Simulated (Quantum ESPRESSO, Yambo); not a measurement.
Planning a run of Yambo 5.3.0 on CaO (honeycomb monolayer). The input:

```
HF_and_locXC
rim_cut
RandQpts= 3000000
RandGvec= 100 RL
CUTGeo= "slab z"
EXXRLvcs= 72 Ry
VXCRLvcs= 288 Ry
% QPkrange
 4 | 4 | 7 | 10 |
 1 | 1 | 7 | 10 |
%
```

```sh
OMP_NUM_THREADS=1 mpirun -n 4 yambo -F gw5.in -J gw5 -C gw5 > gw5.log
```

The stored states that it reads are on a 6×6×1 mesh. The cell holds 2 atoms: 1 Ca and 1 O. Its edges and angles: a = 3.770 Å, b = 3.770 Å, c = 14.000 Å, α = 90.0°, β = 90.0°, γ = 120.0°. Vacuum lies along c.

Question: How long will it take on 4 MPI ranks of Arm Neoverse V1, shared host, and how much memory?

It took 23 s; on shared hardware allow 12 s to 46 s. Peak host memory was 1.7 GiB.

The screening grows as filled bands × empty bands × pairs of k points, times the square of the screening basis for the matrix.

[Paths, hosts, dates, memory and timing lines, banners, echoed tables and standing remarks are left out of the program output.]

[Logs are printed without paths, hosts, clocks, repeated set-up lines and the standing remarks that a program may print on its own settings, such as how far it seeks lower states.]

[Runs of the session that timed out or met a known fault of the program may be left out.]

[Hosts, paths, dates, database ids (printed as entryN), source tags and the programs' standing remarks are cut or masked in the printed files.]

[This study's Quantum ESPRESSO runs used version 7.5.]
